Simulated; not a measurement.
# What other settings do to the phonons of (CaO)2(CdO)1 [001] superlattice, started as rocksalt type, part 2 of 2

Which inputs matter for the phonons of (CaO)2(CdO)1 [001] superlattice, started as rocksalt type, and which break the run?

DFT PBEsol, scalar-relativistic, plane waves, PAW.

So far: The structure; Linear response at the zone centre.

The structure was built from a prototype and need not be the compound's stable phase.

## (2) Linear response at the zone centre (continued)

Without the LO-TO term. Patterns of degenerate modes are one choice out of their space. The modes at Γ (shares of kinetic energy by element, %):

| mode | frequency (cm⁻¹) | symmetry | Ca % | Cd % | O % |
| --- | --- | --- | --- | --- | --- |
| 1 | 0.0 | acoustic | 33 | 47 | 20 |
| 2 | 0.0 | acoustic | 33 | 47 | 20 |
| 3 | 0.0 | acoustic | 33 | 47 | 20 |
| 4 | 113.3 | Eu | 39 | 49 | 12 |
| 5 | 113.3 | Eu | 39 | 49 | 12 |
| 6 | 163.0 | Eg | 82 | 0 | 18 |
| 7 | 163.0 | Eg | 82 | 0 | 18 |
| 8 | 183.4 | A2u | 25 | 53 | 22 |
| 9 | 251.5 | Eu | 11 | 4 | 84 |
| 10 | 251.5 | Eu | 11 | 4 | 84 |
| 11 | 267.6 | A1g | 83 | 0 | 17 |
| 12 | 300.2 | A2u | 41 | 0 | 59 |
| 13 | 309.9 | Eg | 18 | 0 | 82 |
| 14 | 309.9 | Eg | 18 | 0 | 82 |
| 15 | 310.0 | Eu | 16 | 0 | 83 |
| 16 | 310.0 | Eu | 16 | 0 | 83 |
| 17 | 434.4 | A1g | 17 | 0 | 83 |
| 18 | 439.5 | A2u | 0 | 0 | 99 |

Displacements in mode 5 (113.3 cm⁻¹), the largest set to 1:
```
Ca1  0.13 -1.00  0.00
Ca2  0.13 -1.00  0.00
Cd3 -0.12  0.94  0.00
O4   0.11 -0.87  0.00
O5   0.11 -0.87  0.00
O6  -0.02  0.16  0.00
```

Displacements in mode 15 (310.0 cm⁻¹), the largest set to 1:
```
Ca1 -0.06 -0.31  0.00
Ca2 -0.06 -0.31  0.00
Cd3  0.01  0.05  0.00
O4   0.18  1.00  0.00
O5   0.18  1.00  0.00
O6  -0.13 -0.75  0.00
```

Before it was imposed, the acoustic sum rule was missed by 8.0e-5 eV/Å² and the charge sum rule by 0.0071 e. Small misses are needed for a sound result but don't prove that mesh and cutoff are converged. The lowest optical mode is real, 113 cm⁻¹.

## (3) Test: Raman on, field off

The change under test: Raman on, field off. Against the base run the input also has a cap on SCF iterations.

The input, input.yaml:

```yaml
crystal:
  lattice:
    - [2.3744069779, 2.3744069779, 0.0]
    - [-2.3744069779, 2.3744069779, 0.0]
    - [2.3744069779, 0.0, 7.0701287056]
  atoms:
    - { symbol: Ca, position: [0.0028221207, -0.0028221207, -0.0056442414] }
    - { symbol: Ca, position: [0.3305112126, 0.6694887874, 0.3389775747] }
    - { symbol: Cd, position: [0.6666666667, 0.3333333333, 0.6666666667] }
    - { symbol: O, position: [0.4992665237, 0.5007334763, 0.0014669527] }
    - { symbol: O, position: [0.8340668097, 0.1659331903, 0.3318663807] }
    - { symbol: O, position: [0.1666666667, 0.8333333333, 0.6666666667] }
kpoints:
  mp_grid: { grid: [8, 8, 8] }
hamiltonian:
  xc: pbesol
scf:
  occupations: { method: fixed }
  max_iter: 100
output:
  eigenvalues: true
phonons:
  method: dfpt
  dielectric: false
  raman: true
```

On the command line:

```console
> dft run input.yaml --threads 8 --pin off --max-ram 14336MiB --backend cpu --events-out ev --progress --plain --runs-dir out
```

Numbers of over 12 decimals in the logs are rounded to 6 here.

The program printed:

```text
Error: invalid value for `phonons.raman`: set without dielectric: true under method: dfpt — Raman tensors are formed of the response to a field; remove raman, or set dielectric: true
```

Run time: 0.04 s. Hardware: 8 threads of Intel Xeon 6975P-C (Granite Rapids), shared host; peak memory 0.037 GiB.

The input was rejected at the start.

The program's message: “Error: invalid value for `phonons.raman`: set without dielectric: true under method: dfpt — Raman tensors are formed of the response to a field; remove raman, or set dielectric: true”

The fault put into the input: Raman tensors without the field response.

## (4) Test: symmetry off

The change under test: symmetry off. The result should not change, only the cost. Against the base run the input also has no field response and no Raman tensors.

input.yaml, as its differences from that of step 3:

```diff
@@ -12,2 +12,3 @@
     - { symbol: O, position: [0.1666666667, 0.8333333333, 0.6666666667] }
+  symmetry: { detect: false }
 kpoints:
@@ -18,3 +19,2 @@
   occupations: { method: fixed }
-  max_iter: 100
 output:
@@ -23,3 +23 @@
   method: dfpt
-  dielectric: false
-  raman: true
```

The program printed:

```text
[...]
Crystal: 6 atoms, lattice volume = 79.720 Å³
Basis set: ecut = 420 eV, 1555 PW (Γ), exchange–correlation on 48×48×100 points (8 copies of the dense FFT grid, shifted against one another)
Bands: 35, of which v1, the nominal top of the filled ones, is band 29 counted from 1 (28 counted from 0)
Symmetry: 1 space group operations
k-points: 260 of 512 (time reversal used)
[...]
SCF iter   1: F=—  HF=-13460.836949 eV  |F-HF|=—  |Δ(HF+E_count)|=         —  Δρ=1.50e-2  dr2=1.60e-1  ethr=1.77e-3  ⟨swp⟩=4.6  Hψ=31639  notcnv=0  defer=881
[...]
SCF iter  11: F=-13460.795474 eV  HF=-13460.795474 eV  |F-HF|=1.46e-11  |Δ(HF+E_count)|=  8.00e-11  Δρ=1.98e-7  dr2=2.63e-11  ethr=1.00e-12  ⟨swp⟩=4.0  Hψ=40237  notcnv=0
SCF 1 converged in 11 iterations: F = -13460.795474 eV  dr2 = 2.63e-11
[...]
SCF converged after 11 iterations
Free energy (F): -13460.795474 eV
[...]
Internal energy: -13460.795474 eV  (E = F + TS)
E sigma→0 (E₀):  -13460.795474 eV
Fermi energy:    9.584335 eV
[...]
--- Band table (eV; the first three rows and the last of 260) ---
  k-point 0: bands = [... 25 lower, 8.9169, 8.9442, 9.1339, 9.1339, 11.2159, 13.4002, 14.6188, 16.2258, ... 2 higher]
  k-point 1: bands = [... 25 lower, 8.9100, 8.9100, 9.1382, 9.1382, 11.3821, 13.4020, 14.6184, 15.7741, ... 2 higher]
  k-point 2: bands = [... 25 lower, 8.8946, 8.8946, 9.1472, 9.1472, 11.7286, 13.4062, 14.6175, 15.3472, ... 2 higher]
  k-point 259: bands = [... 25 lower, 8.0980, 8.3945, 8.6783, 8.7094, 14.1002, 14.1361, 14.3416, 16.4768, ... 2 higher]
[...]
k mesh reduced under 1 symmetry operation, with k and −k counted as one. Each operation leaves every solved perturbation unchanged. A smaller set is not used because the run's symmetry group and k mesh have no further operation
  ASR residual: 2.208e-4 → 0.000e0 eV/Å²; symmetrization residual: 7.047e-6 eV/Å²
  ASR residual per site (eV/Å²): 8.26e-5 8.70e-5 3.91e-5 1.01e-4 2.21e-4 2.14e-4
[...]
non-analytic LO–TO correction: not included (Born effective charges unavailable; polar crystals: no LO–TO splitting at Γ)
```

It took 3.2 min on 8 threads; peak memory 2.4 GiB.

Numbers from this step:

```yaml
sum_rule_residual_before_enforcement: 2.21e-4 eV/Å²
```

Without the LO-TO term. Patterns of degenerate modes are one choice out of their space. The modes at Γ (shares of kinetic energy by element, %):

(Unchanged from step 2.)

With symmetry off the modes at Γ move by less than 0.1 cm⁻¹.

## (5) What came out

| Quantity | Value |
| --- | --- |
| highest optical mode at the zone centre (no LO-TO term), base | 440 cm⁻¹ |
| lowest optical zone-centre mode, base | 113 cm⁻¹ |
| highest optical mode at the zone centre (no LO-TO term), symmetry off | 440 cm⁻¹ |
| lowest optical zone-centre mode, symmetry off | 113 cm⁻¹ |

What this shows: With Raman on, field off the run was refused at the start: Raman tensors without the field response. With symmetry off the modes at Γ move by less than 0.1 cm⁻¹. The starting cell was built on a prototype and not taken from a measurement, so the phase need not exist. These are harmonic frequencies at zero temperature: anharmonic shifts, linewidths and thermal expansion are left out.

[Logs are printed without paths, hosts, clocks, repeated set-up lines and the standing remarks that a program may print on its own settings, such as how far it seeks lower states.]

[Hosts, paths, dates, database ids (printed as entryN), source tags and the programs' standing remarks are cut or masked in the printed files.]
